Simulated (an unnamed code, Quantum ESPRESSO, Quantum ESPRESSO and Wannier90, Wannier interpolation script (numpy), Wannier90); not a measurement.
## Berry curvature and Hall response of 1T ScF2 monolayer

How large a transverse current does the Berry curvature of 1T ScF2 monolayer drive, and how does it follow the filling?

Method: PBE, plane waves, spinors with spin–orbit coupling; Wannier interpolation, in Quantum ESPRESSO and Wannier90.

### 1. Starting point

The cell holds 3 atoms: 1 Sc and 2 F. Its edges and angles: a = 3.114 Å, b = 3.114 Å, c = 15.620 Å, α = 90.0°, β = 90.0°, γ = 120.0°. own sheet built from covalent radii, 13 A of vacuum; start for a relaxation. Vacuum lies along c.

Coordinates:

```cif
data_structure
_symmetry_space_group_name_H-M 'P 1'
_symmetry_Int_Tables_number 1
_cell_length_a 3.1144
_cell_length_b 3.1144
_cell_length_c 15.6200
_cell_angle_alpha 90.000
_cell_angle_beta 90.000
_cell_angle_gamma 120.000
_cell_volume 131.21
loop_
_atom_site_label
_atom_site_type_symbol
_atom_site_fract_x
_atom_site_fract_y
_atom_site_fract_z
_atom_site_occupancy
Sc1 Sc 0.00000 0.00000 0.50000 1
F2 F 0.33333 0.66667 0.58385 1
F3 F 0.66667 0.33333 0.41615 1
```

 

### 2. Coarse relaxation

The built sheet is only a guess, so atoms and in-plane cell are relaxed first, cheaply: no spin–orbit coupling and a coarse mesh. The height of the cell is held.

input.yaml

```yaml
crystal:
  lattice:
    - [3.11444, 0.0, 0.0]
    - [-1.55722, 2.697184, 0.0]
    - [0.0, 0.0, 15.62]
  atoms:
    - { symbol: Sc, position: [0.0, 0.0, 0.5], spin: 1.0 }
    - { symbol: F, position: [0.33333333, 0.66666667, 0.58385461] }
    - { symbol: F, position: [0.66666667, 0.33333333, 0.41614539] }
magnetization:
  spin_polarized: true
kpoints:
  mp_grid: { grid: [6, 6, 1] }
scf:
  occupations: { method: fermi_dirac, width: 0.05 }
  max_iter: 100
hamiltonian:
  xc: pbe
relax:
  adjacent_minimum: "off"
  f_tol: 0.05
  max_steps: 40
  cell: { fix: [c, alpha, beta] }
```

Launch:

```console
$ dft run input.yaml --threads 4 --pin off --max-ram 10240MiB --backend cpu --events-out ev --progress --plain --runs-dir out
```

Numbers of over 12 decimals in the logs are rounded to 6 here.

The program printed:

```text
Engine: dft, aarch64-unknown-linux-gnu
Pseudopotentials: kind: paw
Pseudopotential: Sc, paw, valence charge 11, recommended cutoff 420 eV (normal), Sc.paw
Pseudopotential: F, paw, valence charge 7, recommended cutoff 420 eV (normal), F.paw
Functional definition: PBE
  parameter kappa = 0.804
  parameter beta = 0.066725
[...]
F+E_penalty+E_count = -3756.44138431 eV   max|allowed force component| = 8.892e-4 eV/Å   (the final SCF, on the basis selected at the relaxed cell)
  cell:  # Å, volume = 139.9342 Å³
    - [3.216297, 0.0, 0]
    - [-1.608148, 2.785395, 0]
    - [0, 0, 15.62]
  atoms:
    - { symbol: Sc, position: [0, 0, 0.500000] }
    - { symbol: F, position: [0.333333, 0.666667, 0.574127] }
    - { symbol: F, position: [0.666667, 0.333333, 0.425873] }
[key lines of the parts left out:]
SCF converged after 8 iterations
Magnetization: 0.8255 μB (12.9128 up, 12.0872 down)
Free energy (F): -3756.441384 eV
Fermi energy:    0.997294 eV
P = ⅓ Tr σ = 0.0139 GPa (0.139 kbar)
```

Wall time 5.8 s (4 threads of Arm Neoverse V1, shared host); peak memory 0.43 GiB; 20 s of CPU time.

The steps of the relaxation:

| step | energy less that of the first step (eV) | largest force component (eV/Å) | pressure (GPa) | volume (Å³) |
| --- | --- | --- | --- | --- |
| 1 | 0.0000 | 0.7587 | -1.03 | 131.21 |
| 2 | -0.0872 | 0.1360 | -0.25 | 137.36 |
| 3 | -0.0888 | 0.0031 | -0.02 | 138.24 |
| 4* | -0.1010 | 0.0042 | 0.15 | 138.24 |
| 5 | -0.1008 | 0.0095 | 0.08 | 139.24 |
| 6 | -0.1002 | 0.0007 | 0.00 | 139.93 |
| 7* | -0.1021 | 0.0009 | 0.01 | 139.93 |

Relaxation steps marked * repeat the geometry before them on a plane-wave basis chosen anew for their cell, so energy and pressure can jump there.

The run keeps the 12 symmetry operations that it works with, so distortions that break them were not tested.

| cell as run | before | after | change |
| --- | --- | --- | --- |
| a (Å) | 3.114 | 3.216 | +3.3 % |
| b (Å) | 3.114 | 3.216 | +3.3 % |

The atoms that moved most (Å, along periodic axes as changes of fractional coordinates times the final cell, across vacuum about the mean position):

| atom | dx | dy | dz | length |
| --- | --- | --- | --- | --- |
| F3 | 0.000 | 0.000 | 0.152 | 0.152 |
| F2 | 0.000 | 0.000 | -0.152 | 0.152 |

The relaxed structure:

```xyz
3
Lattice="3.2163 0.0000 0.0000 -1.6081 2.7854 0.0000 0.0000 0.0000 15.6200" Properties=species:S:1:pos:R:3
Sc    0.0000    0.0000    7.8100
F     0.0000    1.8569    8.9679
F     1.6081    0.9285    6.6521
```

### 3. Relaxation

A finer mesh and a tighter force limit carry the relaxation on; a new start also renews the basis for the changed cell.

input.yaml, the sections that differ from step 2:

```yaml
crystal:
  lattice:
    - [3.2162969111, 0.0, 0.0]
    - [-1.6081484555, 2.7853948311, 0.0]
    - [0.0, 0.0, 15.62]
  atoms:
    - { symbol: Sc, position: [0.0, 0.0, 0.5], spin: 1.0 }
    - { symbol: F, position: [0.3333333333, 0.6666666667, 0.5741268615] }
    - { symbol: F, position: [0.6666666667, 0.3333333333, 0.4258731385] }
kpoints:
  mp_grid: { grid: [9, 9, 1] }
relax:
  adjacent_minimum: "off"
  f_tol: 0.01
  max_steps: 60
  cell: { fix: [c, alpha, beta] }
# magnetization, scf, hamiltonian: as in step 2
```

The program printed:

```text
[...]
Crystal: 3 atoms, lattice volume = 139.934 Å³
Basis set: ecut = 420 eV, 2789 PW (Γ), exchange–correlation on 48×48×216 points (8 copies of the dense FFT grid, shifted against one another)
Bands: 17, of which v1, the nominal top of the filled ones, is band 13 counted from 1 (12 counted from 0)
Symmetry: 12 space group operations
[...]
--- Relaxed structure (1 steps of the walk, 1 accepted, 1 SCFs on fresh bases) ---
[...]
cell:  # Å, volume = 139.9342 Å³
    - [3.216297, -2.8867446555918552e-11, 0.0]
    - [-1.608148, 2.785395, 0.0]
    - [0.0, 0.0, 15.62]
  atoms:
    - { symbol: Sc, position: [0.0, 0.0, 0.500000] }
    - { symbol: F, position: [0.333333, 0.666667, 0.5741268615] }
    - { symbol: F, position: [0.666667, 0.333333, 0.4258731385] }
[key lines of the parts left out:]
SCF converged after 4 iterations
Magnetization: 0.8284 μB (12.9142 up, 12.0858 down)
Free energy (F): -3756.434975 eV
Fermi energy:    0.999398 eV
P = ⅓ Tr σ = 0.0350 GPa (0.350 kbar)
```

Run time: 2.3 s. Hardware: 4 threads; peak memory 0.45 GiB.

Little changed from the start: no atom moved by 0.005 Å and no cell edge by 0.1 %.

The relaxations use PAW potentials, the runs below norm-conserving ones.

### 4. SCF on spinors

Without spin–orbit coupling the anomalous Hall conductivity of a collinear magnet vanishes, so the run uses two-component states. It also sets the energy scale for the windows of the Wannier step. With the coupling on, the direction of the moments lowers the symmetry and decides which components may be finite.

Starting order: parallel moments, majority spin along (0.00, 0.00, 1.00).

scf.in

```
&control
  calculation = 'scf', prefix = 'w', outdir = './tmp', pseudo_dir = './pseudo'
/
&system
  ibrav = 0, nat = 3, ntyp = 2
  ecutwfc = 71
  occupations = 'smearing', smearing = 'fd', degauss = 0.003675
  nbnd = 39
  noncolin = .true., lspinorb = .true.
  starting_magnetization(1) = 0.136, angle1(1) = 0.0000, angle2(1) = 0.0000
/
&electrons
  conv_thr = 1e-09, mixing_beta = 0.4, mixing_mode = 'plain', electron_maxstep = 100
/
CELL_PARAMETERS angstrom
 3.21629691 -0.00000000 0.00000000
 -1.60814846 2.78539483 0.00000000
 0.00000000 0.00000000 15.62000000
ATOMIC_SPECIES
 Sc 1.0 Sc.upf
 F 1.0 F.upf
ATOMIC_POSITIONS crystal
 Sc 0.00000000 0.00000000 0.50000000
 F 0.33333333 0.66666667 0.57412686
 F 0.66666667 0.33333333 0.42587314
K_POINTS automatic
 8 8 1 0 0 0
```

Launch:

```console
$ OMP_NUM_THREADS=1 mpirun -n 4 pw.x -nk 4 -in scf.in > scf.out
```

The program printed:

```text
[excerpt: banner, timings and solver notes left out]
Program PWSCF v.7.5 starts
     bravais-lattice index     =            0
     lattice parameter (alat)  =       6.0779  a.u.
     unit-cell volume          =     944.3229 (a.u.)^3
     number of atoms/cell      =            3
     number of atomic types    =            2
     number of electrons       =        25.00
     number of Kohn-Sham states=           39
     kinetic-energy cutoff     =      71.0000  Ry
     charge density cutoff     =     284.0000  Ry
     scf convergence threshold =      1.0E-09
     mixing beta               =       0.4000
     number of iterations used =            8  plain     mixing
     Exchange-correlation= PBE
                           (   1   4   3   4   0   0   0)
     Noncollinear calculation with spin-orbit
     celldm(1)=   6.077920  celldm(2)=   0.000000  celldm(3)=   0.000000
     celldm(4)=   0.000000  celldm(5)=   0.000000  celldm(6)=   0.000000
     crystal axes: (cart. coord. in units of alat)
               a(1) = (   1.000000  -0.000000   0.000000 )
               a(2) = (  -0.500000   0.866025   0.000000 )
               a(3) = (   0.000000   0.000000   4.856517 )
     reciprocal axes: (cart. coord. in units 2 pi/alat)
               b(1) = (  1.000000  0.577350 -0.000000 )
               b(2) = (  0.000000  1.154701 -0.000000 )
               b(3) = ( -0.000000 -0.000000  0.205909 )
     PseudoPot. # 1 for Sc read from file:
     ./pseudo/Sc.upf
     Pseudo is Norm-conserving + core correction, Zval = 11.0
     Generated using ONCVPSP code by D. R. Hamann
     PseudoPot. # 2 for F  read from file:
     ./pseudo/F.upf
     Pseudo is Norm-conserving + core correction, Zval =  7.0
     Generated using ONCVPSP code by D. R. Hamann
     atomic species   valence    mass     pseudopotential
     Sc               11.00     1.00000     Sc( 1.00)
     F                 7.00     1.00000     F ( 1.00)
     12 Sym. Ops., with inversion, found
   Cartesian axes
     site n.     atom                  positions (alat units)
         1        Sc     tau(   1) = (   0.0000000   0.0000000   2.4282584  )
         2        F      tau(   2) = (  -0.0000000   0.5773503   2.7882567  )
         3        F      tau(   3) = (   0.5000000   0.2886751   2.0682601  )
     number of k points=    10  Fermi-Dirac smearing, width (Ry)=  0.0037
                       cart. coord. in units 2pi/alat
        k(    1) = (   0.0000000   0.0000000   0.0000000), wk =   0.0156250
[... cut ...]
     0.4929   1.4242   1.4635   2.1597   2.1990   2.9020   3.0763   3.2578
     3.3082   3.6879   4.2902   4.6362   5.2314   5.2960   5.5993
          k = 0.1250 0.5052 0.0000 (  9553 PWs)   bands (ev):
   -50.3203 -49.6517 -29.7121 -29.2458 -29.0536 -28.8802 -28.4616 -28.2850
   -25.6156 -25.5469 -25.1218 -24.9740  -8.3028  -8.1436  -7.7901  -7.6736
    -7.4075  -7.3329  -7.1927  -7.1635  -7.1125  -7.0884  -6.8772  -6.8160
     0.3038   1.2317   1.8725   2.2366   2.5738   3.1256   3.2274   3.4657
     3.5835   3.9300   5.7605   6.2422   6.7406   6.7878   7.2494
          k = 0.2500 0.4330 0.0000 (  9534 PWs)   bands (ev):
   -50.3203 -49.6517 -29.6345 -29.2441 -29.1246 -28.8031 -28.5334 -28.3607
   -25.4662 -25.3743 -25.2477 -25.1111  -8.0868  -7.9553  -7.8385  -7.6928
    -7.5326  -7.4530  -7.2601  -7.1928  -7.1816  -7.0962  -6.8481  -6.7879
     0.7470   1.2899   1.7881   1.9975   2.1958   3.0296   3.2471   3.3726
     3.5724   3.7609   5.8693   6.2268   6.4983   6.5462   7.0900
          k = 0.2500 0.5774 0.0000 (  9550 PWs)   bands (ev):
   -50.3137 -49.6451 -29.6445 -29.2363 -29.1911 -28.7904 -28.5241 -28.4311
   -25.4532 -25.3535 -25.2344 -25.1007  -8.0544  -7.9164  -7.8765  -7.7481
    -7.5761  -7.4774  -7.2179  -7.1494  -7.1324  -7.0655  -6.9930  -6.9261
     0.8240   1.5647   1.7800   1.8635   2.4465   2.6193   3.3285   3.4593
     3.6701   3.8187   7.4396   7.8900   7.9943   8.1202   8.1232
     the Fermi energy is     0.9917 ev
!    total energy              =    -195.74890333 Ry
     estimated scf accuracy    <          7.1E-11 Ry
     smearing contrib. (-TS)   =      -0.00056911 Ry
     internal energy E=F+TS    =    -195.74833422 Ry
     The total energy is F=E-TS. E is the sum of the following terms:
     one-electron contribution =    -817.46704696 Ry
     hartree contribution      =     412.48529873 Ry
     xc contribution           =     -38.54842038 Ry
     ewald contribution        =     247.78183439 Ry
     total magnetization       =    -0.00     0.00     0.93 Bohr mag/cell
     absolute magnetization    =     0.93 Bohr mag/cell
     convergence has been achieved in  12 iterations
     XML data file, charge density, pseudopotentials, collected wavefunctions
     Called by init_run:
     Called by electrons:
     Called by c_bands:
     Called by *egterg:
     Called by h_psi:
     General routines
     Parallel routines
=------------------------------------------------------------------------------=
   JOB DONE.
=------------------------------------------------------------------------------=
=------------------------------------------------------------------------------=
   JOB DONE.
=------------------------------------------------------------------------------=
```

Read from the output:

| Quantity | Value |
| --- | --- |
| Fermi energy | 0.9917 eV |
| magnetization | 0, 0, 0.93 μB |
| absolute magnetization | 0.93 μB |

Spin moment in the sphere by atom:

| atom | x (μB) | y (μB) | z (μB) | size |
| --- | --- | --- | --- | --- |
| Sc1 | 0.000 | 0.000 | 0.514 | 0.514 |
| F2 | 0.000 | 0.000 | 0.030 | 0.030 |
| F3 | 0.000 | 0.000 | 0.030 | 0.030 |

The run ends ferromagnetic, in the typed pattern.

### 5. States along a path

A path that lies mostly off the mesh serves as the test of the interpolation.

bands.in

```
&control
  calculation = 'bands', prefix = 'w', outdir = './tmp', pseudo_dir = './pseudo', verbosity = 'low'
/
&system
  ibrav = 0, nat = 3, ntyp = 2
  ecutwfc = 71
  occupations = 'smearing', smearing = 'fd', degauss = 0.003675
  nbnd = 39
  noncolin = .true., lspinorb = .true.
  starting_magnetization(1) = 0.136, angle1(1) = 0.0000, angle2(1) = 0.0000
/
&electrons
  conv_thr = 1e-09, mixing_beta = 0.4, mixing_mode = 'plain', electron_maxstep = 100, diago_full_acc = .true.
/
CELL_PARAMETERS angstrom
 3.21629691 -0.00000000 0.00000000
 -1.60814846 2.78539483 0.00000000
 0.00000000 0.00000000 15.62000000
ATOMIC_SPECIES
 Sc 1.0 Sc.upf
 F 1.0 F.upf
ATOMIC_POSITIONS crystal
 Sc 0.00000000 0.00000000 0.50000000
 F 0.33333333 0.66666667 0.57412686
 F 0.66666667 0.33333333 0.42587314
K_POINTS crystal_b
4
 0.00000000 0.00000000 0.00000000 10
 0.50000000 0.00000000 0.00000000 10
 0.33333333 0.33333333 0.00000000 10
 0.00000000 0.00000000 0.00000000 10
```

Launch:

```console
$ OMP_NUM_THREADS=1 mpirun -n 4 pw.x -nk 4 -in bands.in > bands.out
```

The program printed:

```text
[excerpt: banner, timings and solver notes left out]
[banner, memory and clock lines left out]
     bravais-lattice index     =            0
     lattice parameter (alat)  =       6.0779  a.u.
     unit-cell volume          =     944.3229 (a.u.)^3
     number of atoms/cell      =            3
     number of atomic types    =            2
     number of electrons       =        25.00
     number of Kohn-Sham states=           39
     kinetic-energy cutoff     =      71.0000  Ry
     charge density cutoff     =     284.0000  Ry
     Exchange-correlation= PBE
[...]
2.8364   2.9556   3.3528   3.4257   3.5477   3.6091   3.6828
          k = 0.0000 0.0000 0.0000 (  9577 PWs)   bands (ev):
   -50.3830 -49.7147 -29.4770 -29.2252 -28.7753 -28.7142 -28.2718 -27.9719
   -25.8834 -25.8232 -25.1521 -25.0399  -8.2027  -8.0408  -7.6470  -7.6140
    -7.5602  -7.5262  -6.7913  -6.7555  -6.6879  -6.6600  -6.6461  -6.6070
     1.0974   1.1360   1.1441   1.4843   1.5750   1.9319   2.2126   2.2226
     2.8833   2.9605   3.3368   3.3433   3.4822   3.5432   3.6662
     XML data file, pseudopotentials, collected wavefunctions
```

### 6. States on the Wannier mesh

This interface needs every point of a uniform mesh, without symmetry, and many empty states for the outer window.

nscf.in

```
&control
  calculation = 'nscf', prefix = 'w', outdir = './tmp', pseudo_dir = './pseudo', verbosity = 'low'
/
&system
  ibrav = 0, nat = 3, ntyp = 2
  ecutwfc = 71
  occupations = 'smearing', smearing = 'fd', degauss = 0.003675
  nbnd = 102
  noncolin = .true., lspinorb = .true.
  starting_magnetization(1) = 0.136, angle1(1) = 0.0000, angle2(1) = 0.0000
  nosym = .true., noinv = .true.
/
&electrons
  conv_thr = 1e-09, mixing_beta = 0.4, mixing_mode = 'plain', electron_maxstep = 100, diago_full_acc = .true.
/
CELL_PARAMETERS angstrom
 3.21629691 -0.00000000 0.00000000
 -1.60814846 2.78539483 0.00000000
 0.00000000 0.00000000 15.62000000
ATOMIC_SPECIES
 Sc 1.0 Sc.upf
 F 1.0 F.upf
ATOMIC_POSITIONS crystal
 Sc 0.00000000 0.00000000 0.50000000
 F 0.33333333 0.66666667 0.57412686
 F 0.66666667 0.33333333 0.42587314
K_POINTS crystal
25
 0.0000000000 0.0000000000 0.0000000000 0.04000000
 0.0000000000 0.2000000000 0.0000000000 0.04000000
 0.0000000000 0.4000000000 0.0000000000 0.04000000
 ... (the rest of the uniform mesh)
```

Launch:

```console
$ OMP_NUM_THREADS=1 mpirun -n 4 pw.x -nk 4 -in nscf.in > nscf.out
```

The program printed:

```text
[excerpt: banner, timings and solver notes left out]
[banner, memory and clock lines left out]
     bravais-lattice index     =            0
     lattice parameter (alat)  =       6.0779  a.u.
     unit-cell volume          =     944.3229 (a.u.)^3
     number of atoms/cell      =            3
     number of atomic types    =            2
     number of electrons       =        25.00
     number of Kohn-Sham states=          102
     kinetic-energy cutoff     =      71.0000  Ry
     charge density cutoff     =     284.0000  Ry
[...]
14.4850  14.5175  14.5617  14.6380  15.3169  15.5214  15.6594  15.7387
    16.8953  17.0203  17.0946  17.1742  17.6967  17.8951  18.2828  18.3777
    19.0320  19.0871  19.2608  19.2841  20.4540  20.5789  20.7524  20.9363
    21.2034  21.3248  21.8385  21.9738  23.1623  23.2651  23.3351  23.3459
    23.8741  23.9710  24.1424  24.2309  24.3884  24.5177
     the Fermi energy is     0.9761 ev
     (compare with:     0.9917 eV, computed in scf)
     XML data file, pseudopotentials, collected wavefunctions
```

### 7. Overlaps, projections and spin matrices

Overlaps between neighbouring points give spreads and the position operator; the spin matrices serve the spin current.

pw2wan.in

```
&inputpp
  outdir = './tmp', prefix = 'w', seedname = 'w'
  write_mmn = .true., write_amn = .true., write_spn = .true., spn_formatted = .true.
/
```

Launch:

```console
$ OMP_NUM_THREADS=1 mpirun -n 4 pw2wannier90.x -in pw2wan.in > pw2wannier90.out
```

The program printed:

```text
[excerpt: banner, timings and solver notes left out]
[banner, memory and clock lines left out]
     Reading nscf_save data
     ./tmp/w.save/
     IMPORTANT: XC functional enforced from input :
     Exchange-correlation= PBE
                           (   1   4   3   4   0   0   0)
     Any further DFT definition will be discarded
     Please, verify this is what you really want
     Reading collected, re-writing distributed wavefunctions
      Spin CASE ( non-collinear )
  Wannier mode is: standalone
  -----------------
  *** Reading nnkp
  -----------------
[...]
0.000000    0.000000    2.428258  2  1  1    1.000000
[... cut ...]
  *** Compute  A projections
  Number of local k points =       25
  AMN calculated
  ---------------
  *** Compute  M
  ---------------
  Number of local k points =       25
  MMN calculated
  ------------------
  *** Compute  Spin
  ------------------
  Number of local k points =       25
  SPIN calculated
  *** Orbital terms are not computed
  *** SHC terms are not computed
  ----------------
  *** Write bands
  ----------------
  *** Plot info is not printed
  *** Parity info is not printed
  ------------
  *** Stop pp
  ------------
     Internal routines:
     Internal routines:
```

[end of part 1 of 3]

[Logs and program files are shortened in this print: banners, set-up blocks, solver, clock and traceback lines can be left out without a mark of their own.]

[Logs are printed without paths, hosts, clocks, repeated set-up lines and the standing remarks that a program may print on its own settings, such as how far it seeks lower states.]

[Hosts, paths, dates, database ids (printed as entryN), source tags and the programs' standing remarks are cut or masked in the printed files.]

[Where a cell is said to come from a database of computed structures, the database is the Materials Project.]

[Lattice constants of own cells that a recipe calls measured were typed without a cited source.]
